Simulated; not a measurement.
**Tc(0001) / 5.5 Å vacuum / Pt(111) under bias**

Aim: the current through Tc(0001) / 5.5 Å vacuum / Pt(111) against voltage, with the density solved under bias.

Method: plane-wave DFT, PBE, PAW files; density and current solved under bias between two reservoirs (Landauer), atoms on ideal sites; PAW set dft+soft_1.

**1. Set-up**

The cell holds 23 atoms: 12 Tc and 11 Pt. Its edges and angles: a = 2.740 Å, b = 2.740 Å, c = 66.882 Å, α = 90.0°, β = 90.0°, γ = 120.0°. It derives from Tc and Pt. Regions: left lead, 12 atoms (12 Tc); right lead, 11 atoms (11 Pt). Vacuum lies along c.

**2. Under bias**

The density is solved on a 8×8 mesh with one point along the slab's normal, since vacuum closes the cell; the transmission takes a finer 18×18 mesh, because tunnelling weighs small parts of the zone. The current is taken at 300 K, and the energy step of 0.036 eV resolves that Fermi function; the density is filled with the wider smearing of 0.1 eV, which the coarser mesh needs. The outer part of each lead acts as a reservoir. Both signs of the bias are run because the two electrodes differ.

Input file input.yaml:

```yaml
crystal:
  lattice:
    - [2.74, 0.0, 0.0]
    - [-1.37, 2.3729096064, 0.0]
    - [0.0, 0.0, 66.8824085377]
  atoms:
    - { symbol: Tc, position: [0.3333333333, 0.6666666667, 0.1046613026] }
    - { symbol: Tc, position: [0.6666666667, 0.3333333333, 0.1375399033] }
    - { symbol: Tc, position: [0.3333333333, 0.6666666667, 0.1704185039] }
    - { symbol: Tc, position: [0.6666666667, 0.3333333333, 0.2032971045] }
    - { symbol: Tc, position: [0.3333333333, 0.6666666667, 0.2361757052] }
    - { symbol: Tc, position: [0.6666666667, 0.3333333333, 0.2690543058] }
    - { symbol: Tc, position: [0.3333333333, 0.6666666667, 0.3019329064] }
    - { symbol: Tc, position: [0.6666666667, 0.3333333333, 0.3348115071] }
    - { symbol: Tc, position: [0.3333333333, 0.6666666667, 0.3676901077] }
    - { symbol: Tc, position: [0.6666666667, 0.3333333333, 0.4005687084] }
    - { symbol: Tc, position: [0.3333333333, 0.6666666667, 0.433447309] }
    - { symbol: Tc, position: [0.6666666667, 0.3333333333, 0.4663259096] }
    - { symbol: Pt, position: [0.3333333333, 0.6666666667, 0.5485597903] }
    - { symbol: Pt, position: [0.6666666667, 0.3333333333, 0.583237681] }
    - { symbol: Pt, position: [0.0, 0.0, 0.6179155717] }
    - { symbol: Pt, position: [0.3333333333, 0.6666666667, 0.6525934624] }
    - { symbol: Pt, position: [0.6666666667, 0.3333333333, 0.6872713531] }
    - { symbol: Pt, position: [0.0, 0.0, 0.7219492438] }
    - { symbol: Pt, position: [0.3333333333, 0.6666666667, 0.7566271345] }
    - { symbol: Pt, position: [0.6666666667, 0.3333333333, 0.7913050252] }
    - { symbol: Pt, position: [0.0, 0.0, 0.825982916] }
    - { symbol: Pt, position: [0.3333333333, 0.6666666667, 0.8606608067] }
    - { symbol: Pt, position: [0.6666666667, 0.3333333333, 0.8953386974] }
kpoints:
  mp_grid: { grid: [8, 8, 1] }
hamiltonian:
  xc: pbe
  pseudopotentials: { kind: paw, paw: { Pt: "soft_1/Pt.paw" } }
scf:
  occupations: { method: fermi_dirac, width: 0.1 }
  max_iter: 80
output:
  current_voltage:
    leads: [[5, 7], [16, 17]]
    bias: [0.5, -0.5, 1.0, -1.0]
    kmesh: [18, 18]
    de: 0.036
    electrode_ends: [11, 12]
  write_potential: true
  write_density: true
  volumetric_format: npy
  elf: true
```

Run with:

```console
> dft run input.yaml --threads 4 --pin off --max-ram 15360MiB --backend cpu --events-out ev --progress --plain --runs-dir out
```

Numbers of over 12 decimals in the logs are rounded to 6 here.

What it wrote:

```text
Engine: dft, x86_64-unknown-linux-gnu
Pseudopotentials: kind: paw
Pseudopotential: Tc, paw, valence charge 15, recommended cutoff 500 eV (normal), Tc.paw
Pseudopotential: Pt, paw, valence charge 18, recommended cutoff 420 eV (normal), soft_1/Pt.paw
Functional definition: PBE
  parameter kappa = 0.804
  parameter beta = 0.066725
  exchange = pbe_x(kappa = kappa, mu = beta*pi^2/3)
  correlation = pbe_c(beta = beta)
Crystal: 23 atoms, lattice volume = 434.854 Å³
Basis set: ecut = 500 eV, 10731 PW (Γ)
Bands: 227, of which v1, the nominal top of the filled ones, is band 189 counted from 1 (188 counted from 0)
Symmetry: 6 space group operations
Space group: P3m1 (ITA 156), of the structure as read, at distance tolerance 7.6e-5 Å
k-points: 10 of 64 (time reversal used)
Non-local potential: Tc, projectors of the file, l = 0: 3, l = 1: 3, l = 2: 2, l = 3: 2
Non-local potential: Pt, projectors of the file, l = 0: 3, l = 1: 2, l = 2: 2, l = 3: 1
PAW form: soft (Blöchl's): semilocal exchange-correlation on the pseudo side does not see the compensation charge
PAW one-centre angular grid: Tc, 590 points (default); XC on 64 Gauss nodes
PAW one-centre angular grid: Pt, 590 points (default); XC on 64 Gauss nodes
Initial wavefunctions: pseudopotential atomic-orbital guess
Functional: x = pbe(κ = 0.804, μ = 0.219515), c = pbe(β = 0.066725)
SCF iter   1: F=—  HF=-202623.693079 eV  |F-HF|=—  |Δ(HF+E_count)|=         —  Δρ=2.68e-1  dr2=1.03e5  ethr=3.10e-3  ⟨swp⟩=6.8  Hψ=8670  notcnv=0  defer=18
preconditioner: auto → LDOS  [metal: Δε(μ)=0.020 eV  Ē_g=5.650 eV  σ=0.100 eV  W_gap=0.05  n_scr=98 (ndim 8)  ℏωp=24.8 eV  f_vac=0.195  D(μ)=35.56/eV (n_scr^D=434)  β→1.0]
SCF iter   2: F=—  HF=-202554.510889 eV  |F-HF|=—  |Δ(HF+E_count)|=    6.92e1  Δρ=8.51e-2  dr2=2.35e3  ethr=3.10e-3  ⟨swp⟩=3.0  Hψ=5967  notcnv=0  defer=32
SCF iter   3: F=—  HF=-202549.016146 eV  |F-HF|=—  |Δ(HF+E_count)|=    5.49e0  Δρ=4.98e-2  dr2=1.32e1  ethr=3.10e-3  ⟨swp⟩=3.1  Hψ=5913  notcnv=0  defer=45
SCF iter   4: F=—  HF=-202545.769747 eV  |F-HF|=—  |Δ(HF+E_count)|=    3.25e0  Δρ=1.66e-2  dr2=2.07e0  ethr=3.10e-3  ⟨swp⟩=2.3  Hψ=4843  notcnv=0  defer=51
SCF iter   5: F=—  HF=-202545.378907 eV  |F-HF|=—  |Δ(HF+E_count)|=   3.91e-1  Δρ=4.80e-3  dr2=3.83e-1  ethr=5.48e-4  ⟨swp⟩=3.0  Hψ=4768  notcnv=0  defer=53
SCF iter   6: F=—  HF=-202545.361032 eV  |F-HF|=—  |Δ(HF+E_count)|=   1.79e-2  Δρ=2.42e-3  dr2=3.75e-1  ethr=1.01e-4  ⟨swp⟩=2.0  Hψ=3204  notcnv=0  defer=53
SCF iter   7: F=—  HF=-202545.358151 eV  |F-HF|=—  |Δ(HF+E_count)|=   2.88e-3  Δρ=1.18e-3  dr2=1.94e-2  ethr=9.93e-5  ⟨swp⟩=1.0  Hψ=2209  notcnv=0  defer=53
SCF iter   8: F=—  HF=-202545.357182 eV  |F-HF|=—  |Δ(HF+E_count)|=   9.69e-4  Δρ=4.44e-4  dr2=1.10e-2  ethr=5.12e-6  ⟨swp⟩=2.0  Hψ=2882  notcnv=0  defer=53
SCF iter   9: F=—  HF=-202545.357052 eV  |F-HF|=—  |Δ(HF+E_count)|=   1.30e-4  Δρ=1.45e-4  dr2=4.32e-4  ethr=2.90e-6  ⟨swp⟩=1.3  Hψ=2227  notcnv=0  defer=53
SCF iter  10: F=—  HF=-202545.357056 eV  |F-HF|=—  |Δ(HF+E_count)|=   3.47e-6  Δρ=4.65e-5  dr2=4.21e-5  ethr=1.14e-7  ⟨swp⟩=2.2  Hψ=3332  notcnv=0  defer=53
SCF iter  11: F=—  HF=-202545.356739 eV  |F-HF|=—  |Δ(HF+E_count)|=   3.17e-4  Δρ=2.32e-5  dr2=7.84e-6  ethr=1.11e-8  ⟨swp⟩=2.3  Hψ=3311  notcnv=0  defer=53
SCF iter  12: F=—  HF=-202545.356738 eV  |F-HF|=—  |Δ(HF+E_count)|=   4.21e-7  Δρ=1.14e-5  dr2=2.77e-6  ethr=2.08e-9  ⟨swp⟩=2.5  Hψ=3409  notcnv=0  defer=53
SCF iter  13: F=—  HF=-202545.356738 eV  |F-HF|=—  |Δ(HF+E_count)|=   1.32e-7  Δρ=4.78e-6  dr2=4.51e-7  ethr=7.32e-10  ⟨swp⟩=2.1  Hψ=3217  notcnv=0  defer=53
SCF iter  14: F=—  HF=-202545.356738 eV  |F-HF|=—  |Δ(HF+E_count)|=   2.19e-8  Δρ=1.99e-6  dr2=1.33e-7  ethr=2.65e-11  ⟨swp⟩=9.7  Hψ=6705  notcnv=0
SCF iter  15: F=-202545.356738 eV  HF=-202545.356738 eV  |F-HF|=1.82e-8  |Δ(HF+E_count)|=   4.39e-9  Δρ=1.03e-6  dr2=2.06e-8  ethr=2.65e-11  ⟨swp⟩=2.0  Hψ=3572  notcnv=0
SCF 1 converged in 15 iterations: F = -202545.356738 eV  dr2 = 2.06e-8
  greatest PAW one-centre occupation: 1.000 electrons in one spin orbital (limit 2), on the Pt atom at site 14 (counted from 0), in its partial waves of l = 0
bias +0 V, iteration  1: dr2 2.60e-1 eV, mean Fermi level 16.6241 eV
bias +0 V, iteration  2: dr2 5.22e-2 eV, mean Fermi level 16.6234 eV
bias +0 V, iteration  3: dr2 1.30e-3 eV, mean Fermi level 16.6252 eV
bias +0 V, iteration  4: dr2 1.62e-4 eV, mean Fermi level 16.6256 eV
bias +0 V, iteration  5: dr2 7.25e-5 eV, mean Fermi level 16.6257 eV
bias +0 V, iteration  6: dr2 1.34e-5 eV, mean Fermi level 16.6258 eV
bias +0 V, iteration  7: dr2 1.15e-6 eV, mean Fermi level 16.6259 eV
bias +0 V, iteration  8: dr2 1.80e-7 eV, mean Fermi level 16.6259 eV
bias +0 V, iteration  9: dr2 3.04e-8 eV, mean Fermi level 16.6259 eV
bias +0.5 V, iteration  1: dr2 1.44e3 eV, mean Fermi level 16.6912 eV
bias +0.5 V, iteration  2: dr2 1.49e2 eV, mean Fermi level 16.6445 eV
bias +0.5 V, iteration  3: dr2 2.92e0 eV, mean Fermi level 16.6235 eV
bias +0.5 V, iteration  4: dr2 2.58e-2 eV, mean Fermi level 16.6229 eV
bias +0.5 V, iteration  5: dr2 1.95e-4 eV, mean Fermi level 16.6229 eV
bias +0.5 V, iteration  6: dr2 9.32e-5 eV, mean Fermi level 16.6232 eV
bias +0.5 V, iteration  7: dr2 9.02e-5 eV, mean Fermi level 16.6237 eV
bias +0.5 V, iteration  8: dr2 1.17e-5 eV, mean Fermi level 16.6236 eV
bias +0.5 V, iteration  9: dr2 7.23e-7 eV, mean Fermi level 16.6236 eV
bias +0.5 V, iteration 10: dr2 2.97e-8 eV, mean Fermi level 16.6236 eV
bias -0.5 V, iteration  1: dr2 3.60e-2 eV, mean Fermi level 16.6287 eV
bias -0.5 V, iteration  2: dr2 6.19e-3 eV, mean Fermi level 16.6309 eV
bias -0.5 V, iteration  3: dr2 4.67e-4 eV, mean Fermi level 16.6313 eV
bias -0.5 V, iteration  4: dr2 4.59e-5 eV, mean Fermi level 16.6317 eV
bias -0.5 V, iteration  5: dr2 1.58e-5 eV, mean Fermi level 16.6315 eV
[...]
bias -1 V, iteration  3: dr2 1.15e-3 eV, mean Fermi level 16.6365 eV
bias -1 V, iteration  4: dr2 8.30e-4 eV, mean Fermi level 16.6374 eV
bias -1 V, iteration  5: dr2 3.11e-5 eV, mean Fermi level 16.6372 eV
bias -1 V, iteration  6: dr2 8.65e-6 eV, mean Fermi level 16.6370 eV
bias -1 V, iteration  7: dr2 2.73e-6 eV, mean Fermi level 16.6371 eV
bias -1 V, iteration  8: dr2 9.90e-7 eV, mean Fermi level 16.6372 eV
bias -1 V, iteration  9: dr2 2.92e-7 eV, mean Fermi level 16.6372 eV
bias -1 V, iteration 10: dr2 3.64e-8 eV, mean Fermi level 16.6372 eV
transmission: 152 of 1517 steps passed
transmission: 304 of 1517 steps passed
[...]
transmission: 1554 of 1554 steps passed
WARN: The output density's exchange-correlation potential varies sharply where the density is thin. Do not read a vacuum level from v_tot or v_xc, or from such a field of the output density. On a cell that repeats whose density bears no net charge and no dipole along the vacuum's axis use v_es (v_loc + v_h of the components); under efield.dipole_correction with no amplitude use v_es + v_field, which holds any externa [...]
SCF converged after 15 iterations
Free energy (F): -202545.356738 eV
Harris-Foulkes:  -202545.356738 eV  (|F-HF|=1.82e-8)
Internal energy: -202544.322421 eV  (E = F + TS)
E sigma→0 (E₀):  -202544.839580 eV
Entropy (-TS):   -1.034317 eV (-44.970 meV/atom)
Fermi energy:    16.619837 eV
--- Per-component energies (eV) ---
  E_band       = -4348.491730
  E_kinetic    = 14049.842820
  E_local      = -608603.036952  (includes V_loc(G=0)·N_el)
  E_nonlocal   = 5674.712254
  E_hartree    = 297994.535176
  E_xc         = -5427.950120
  E_vxc        = -6522.453984  (∫ρ·V_xc dr)
  E_paw        = -143661.587176  (= ΣΔE_a)
  E_vpaw       = -4936.670687  (= ΣTr[D̂ρ^β])
  E_aug_tail   = 0.007843  (compensation charges beyond the density's cutoff)
  E_ewald      = 237429.153734
  E_smearing   = -1.034317  (= −TS)
  E_closure    = 0.000000  (closes the sum)
  Σ components = -202545.356738   (vs F -202545.356738, Δ=0.00e0)
--- Band table (eV; the first three rows and the last of 10) ---
  k-point 0: bands = [... 185 lower, 15.5291, 15.5291, 15.6188, 15.6188, 15.7247, 15.7247, 15.8068, 15.8068, ... 34 higher]
  k-point 1: bands = [... 185 lower, 15.6221, 15.6362, 15.6539, 15.7690, 15.8071, 15.8190, 15.9013, 15.9039, ... 34 higher]
  k-point 2: bands = [... 185 lower, 15.8651, 15.9554, 16.0221, 16.0827, 16.1126, 16.1784, 16.2250, 16.3897, ... 34 higher]
  k-point 9: bands = [... 185 lower, 16.5291, 16.5790, 16.6293, 16.6434, 16.7547, 17.0788, 17.5690, 18.1336, ... 34 higher]
--- Current–voltage curve ---
  leads      : [5, 7] from 7.00 to 31.19 and [16, 17] from 36.69 to 59.88 Å, reservoirs outside 22.39 and 45.12
  electrodes : end at 31.19 and 36.69 Å
  density    : 250 bands, filled at a thermal energy of 1.000e-1 eV; current at 300 K
  bias (V)   current (A)   every other point   every other energy   edges, levels   drop (V)   electrons moved   misfit (meV)   iterations
        +0      0.0000e0            0.0000e0             0.0000e0        0.0000e0     +0.000            0.00e0           55.0   9
      +0.5     9.0071e-7           4.4017e-7            8.9806e-7       2.4447e-8     +0.490           5.07e-3           60.4   10
      -0.5    -1.0024e-6          -1.0034e-6           -1.0148e-6       1.7701e-9     -0.491          -5.82e-3           50.8   8
        +1     1.8282e-6           1.1655e-6            1.8312e-6       1.3555e-8     +0.982           1.14e-2           63.1   11
        -1    -2.4529e-6          -2.0036e-6           -2.4570e-6       3.4169e-8     -0.982          -1.26e-2           49.0   10
  At 0 V the conductance is 1.7022e-6 S, 2.6180e13 S/m².
```

Wall time 13 min (4 threads of Intel Xeon Platinum 8375C at 2.90GHz (Ice Lake), shared host); peak memory 3.8 GiB; 43 min of CPU time.

In the SCF lines HF is the Harris–Foulkes energy and dr2 the Hartree energy of the density residual, in eV; the loop may stop once dr2 is under the threshold and the program's other checks hold. Hψ counts applications of the Hamiltonian.

Numbers from this step:

```
free energy                               : -202545.3567 eV
energy at zero smearing                   : -202544.8396 eV
Fermi energy                              : 16.62 eV
conductance at 0 V                        : 2.62e13 S/m²
conductance at 0 V per cell               : 0.02197 G₀
current at 0.5 V                          : 9.01e-7 A
voltage drop at 0.5 V                     : 0.4897 V
current at -0.5 V                         : -1.00e-6 A
voltage drop at -0.5 V                    : -0.4908 V
current at 1 V                            : 1.83e-6 A
voltage drop at 1 V                       : 0.9822 V
current at -1 V                           : -2.45e-6 A
voltage drop at -1 V                      : -0.9824 V
cell area                                 : 6.502 Å²
I/V at the lowest positive bias, per cell : 0.02325 G₀
```

Cell area 6.502 Å². Current through one cell, I against bias:

| bias (V) | current through one cell, I (μA) |
| --- | --- |
| -1.000 | -2.45 |
| -0.500 | -1.00 |
| 0.000 | 0 |
| 0.500 | 0.901 |
| 1.000 | 1.83 |

Curves for up to five of the biases; the window between the two Fermi levels is ±V/2. The transmission per spin, zone mean by energy, zero at the mean Fermi level; read off at these points:

| energy (eV) | 0 V | 0.5 V | -0.5 V | 1 V | -1 V |
| --- | --- | --- | --- | --- | --- |
| -0.792 | - | - | - | 0.0360 | 0.0170 |
| -0.684 | - | - | - | 0.0175 | 0.0128 |
| -0.576 | - | - | - | 0.0232 | 0.0323 |
| -0.468 | - | 0.0186 | 0.0167 | 0.0164 | 0.0366 |
| -0.324 | - | 0.0280 | 0.0343 | 0.0163 | 0.0341 |
| -0.216 | 0.0125 | 0.0464 | 0.0253 | 0.0191 | 0.0171 |
| -0.180 | 0.0337 | 0.0203 | 0.0239 | 0.0197 | 0.0165 |
| -0.108 | 0.0319 | 0.0229 | 0.0325 | 0.0282 | 0.0254 |
| 0.000 | 0.0197 | 0.0117 | 0.0275 | 0.0497 | 0.0327 |
| 0.108 | 0.0286 | 0.0300 | 0.0212 | 0.0286 | 0.0289 |
| 0.144 | 0.0313 | 0.0245 | 0.0258 | 0.0231 | 0.0281 |
| 0.216 | 0.0340 | 0.0231 | 0.0295 | 0.0219 | 0.0303 |
| 0.324 | - | 0.0288 | 0.0260 | 0.0261 | 0.0407 |
| 0.468 | - | 0.0250 | 0.0297 | 0.0165 | 0.0189 |
| 0.576 | - | - | - | 0.0283 | 0.0175 |
| 0.684 | - | - | - | 0.0382 | 0.0183 |
| 0.792 | - | - | - | 0.0228 | 0.0169 |

The open channels of the leads at 0 V, zone mean by energy, zero at the Fermi level:

| energy (eV) | channels left | channels right |
| --- | --- | --- |
| -0.288 | 1.54 | 1.78 |
| -0.252 | 1.60 | 1.90 |
| -0.216 | 1.40 | 1.84 |
| -0.180 | 1.47 | 1.80 |
| -0.144 | 1.49 | 1.82 |
| -0.108 | 1.46 | 1.75 |
| -0.072 | 1.51 | 1.72 |
| -0.036 | 1.51 | 1.63 |
| 0.000 | 1.51 | 1.63 |
| 0.036 | 1.51 | 1.48 |
| 0.072 | 1.56 | 1.41 |
| 0.108 | 1.49 | 1.37 |
| 0.144 | 1.40 | 1.24 |
| 0.180 | 1.40 | 1.19 |
| 0.216 | 1.41 | 1.11 |
| 0.252 | 1.45 | 1.06 |
| 0.288 | 1.38 | 1.06 |

The Hartree potential energy less that at 0 V, planar mean by z:

| z (Å) | 0.5 V (eV) | -0.5 V (eV) | 1 V (eV) | -1 V (eV) |
| --- | --- | --- | --- | --- |
| 2.5 | 0.120 | -0.119 | 0.243 | -0.243 |
| 5.0 | 0.231 | -0.227 | 0.463 | -0.460 |
| 7.5 | 0.247 | -0.244 | 0.493 | -0.488 |
| 10.0 | 0.248 | -0.244 | 0.494 | -0.488 |
| 12.5 | 0.247 | -0.245 | 0.494 | -0.489 |
| 15.0 | 0.247 | -0.244 | 0.492 | -0.488 |
| 17.5 | 0.246 | -0.242 | 0.490 | -0.484 |
| 20.0 | 0.243 | -0.240 | 0.486 | -0.479 |
| 22.5 | 0.243 | -0.240 | 0.485 | -0.479 |
| 25.0 | 0.238 | -0.236 | 0.477 | -0.474 |
| 27.5 | 0.235 | -0.235 | 0.472 | -0.471 |
| 30.0 | 0.226 | -0.232 | 0.459 | -0.468 |
| 32.5 | 0.176 | -0.213 | 0.380 | -0.439 |
| 35.0 | -0.150 | 0.136 | -0.329 | 0.307 |
| 37.5 | -0.241 | 0.242 | -0.491 | 0.490 |
| 40.0 | -0.248 | 0.249 | -0.499 | 0.500 |
| 42.5 | -0.248 | 0.250 | -0.500 | 0.502 |
| 45.0 | -0.249 | 0.251 | -0.500 | 0.502 |
| 47.5 | -0.250 | 0.252 | -0.502 | 0.504 |
| 50.0 | -0.250 | 0.254 | -0.503 | 0.507 |
| 52.5 | -0.252 | 0.255 | -0.505 | 0.510 |
| 55.0 | -0.252 | 0.256 | -0.506 | 0.511 |
| 57.5 | -0.252 | 0.256 | -0.506 | 0.511 |
| 60.0 | -0.252 | 0.256 | -0.506 | 0.511 |
| 62.5 | -0.208 | 0.205 | -0.409 | 0.410 |
| 65.0 | -0.0909 | 0.0881 | -0.175 | 0.174 |

ELF in the ca plane at fractional y = 0.333, with atoms of Tc and Pt within 0.2 Å of it. It is the smooth field of the valence electrons, not physical close to the nuclei.

Ten even steps from '0' (0.01) to '9' (0.72), each cell a mean:
```
35896343333446896311000001233333335776433343
48889445434449889510000001233333336777533333
49659545445449659510000001223333336787533333
38999444334448999410000001233333336777533333
34775343333445775211000001234443334666433344
43333433553343343332100001234554323343333555
44334433664243344443100001234554323333323565
43343333553343343322100001234554333444333455
```
Columns run along c (16.0 Å, from fractional 0.39 to 0.63 of the cell), rows up along a (2.7 Å). Atoms in or near the plane, at fractional coordinates: Tc at (0.40, 0.67), Tc at (0.47, 0.67), Pt at (0.58, 0.67).

Valence density in the ca plane at fractional y = 0.333, with atoms of Tc and Pt within 0.2 Å of it. It is the smooth field of the valence electrons, not physical close to the nuclei.

Ten even steps from '0' (0 e/Å³) to '9' (11 e/Å³), each cell a mean:
```
01231000000001331000000000000000001342000000
03663000000003663000000000000000002685100000
04664100000004664100000000000000003897100000
02553000000002553000000000000000002675100000
00121000000000221000000000000000000221000000
00000000110000000000000000000110000000000011
00000000110000000000000000000110000000000111
00000000010000000000000000000110000000000011
```
Columns run along c (16.0 Å, from fractional 0.39 to 0.63 of the cell), rows up along a (2.7 Å). Atoms in or near the plane, at fractional coordinates: Tc at (0.40, 0.67), Tc at (0.47, 0.67), Pt at (0.58, 0.67).

Electrostatic potential energy in the ca plane at fractional y = 0.333, with atoms of Tc and Pt within 0.2 Å of it. With pseudopotentials it is smooth inside the atoms' cores, unlike the true potential.

Values in eV, 5 rows by 16 columns, each cell a mean:
```
-17 -36  14  13   5 -51   7  21  22  21  15  15  -9 -31  14  12
-45 -69  14  17  -7 -90  -3  20  22  22  18  17 -23 -49  12  17
-16 -35  13  12   5 -49   8  21  22  21  14  14  -8 -29  14  12
 13  11  10  -2  14   9  17  21  22  20   0   4  14  10  14  -7
 13  11  11  -1  14  10  17  21  22  20   0   5  14  10  14  -8
```
Columns run along c (16.0 Å, from fractional 0.39 to 0.63 of the cell; values clipped at the 3rd and 97th percentile), rows up along a (2.7 Å). Atoms in or near the plane, at fractional coordinates: Tc at (0.40, 0.67), Tc at (0.47, 0.67), Pt at (0.58, 0.67).

The biased cycles converged, and the potential of a lead differs from one period to the next by at most 63 meV, more than the few hundredths of an eV wanted.

By hand: at 1 V the transmission averages 0.0230 per spin between −V/2 and V/2, so I ≈ G0 T V = 7.748×10⁻⁵ S × 0.0230 × 1 V = 1.8e-6 A, against 1.8e-6 A from the program's sum.

**3. Slope of the curve**

This step: plane-wave DFT, PBE, PAW files; density and current solved under bias between two reservoirs (Landauer), differences of the sweep; PAW set dft+soft_1.

dI/dV by differences against bias:

| bias (V) | dI/dV by differences (G0 a cell) |
| --- | --- |
| -0.750 | 0.0374 |
| -0.250 | 0.0259 |
| 0.250 | 0.0232 |
| 0.750 | 0.0239 |

Rectification, by row:

| \|V\| (V) | I(+V) / \|I(-V)\| |
| --- | --- |
| 0.5 | 0.8985 |
| 1 | 0.7453 |

**4. Outcome**

| Property | Result |
| --- | --- |
| conductance at 0 V | 2.6e13 S/m² |
| current density at -1 V | -3.77e13 A/m² |
| current density at -0.5 V | -1.54e13 A/m² |
| current density at 0.5 V | 1.39e13 A/m² |
| current density at 1 V | 2.81e13 A/m² |
| voltage drop at 1 V | 0.982 V |

What this shows: The junction passes 2.8e13 A/m² at 1 V and has a conductance of 2.6e13 S/m² at 0 V. With 0.022 G0 per surface cell the junction is in the tunnelling regime. 98.2 % of the bias falls between the cuts in the two leads at 1 V, the rest at the reservoirs. The leads' potential fails to repeat by up to 63 meV, more than the few hundredths of an eV wanted. On every other k-point the current differs by up to 51 % (at 0.5 V), so these currents give the order of magnitude alone. Spin-orbit coupling is left out, which matters for Pt. Pt(111) is compressed by 1.2 % in plane to fit Tc(0001), at its own atomic volume.

[Logs are printed without paths, hosts, clocks, repeated set-up lines and the standing remarks that a program may print on its own settings, such as how far it seeks lower states.]

[Hosts, paths, dates, database ids (printed as entryN), source tags and the programs' standing remarks are cut or masked in the printed files.]
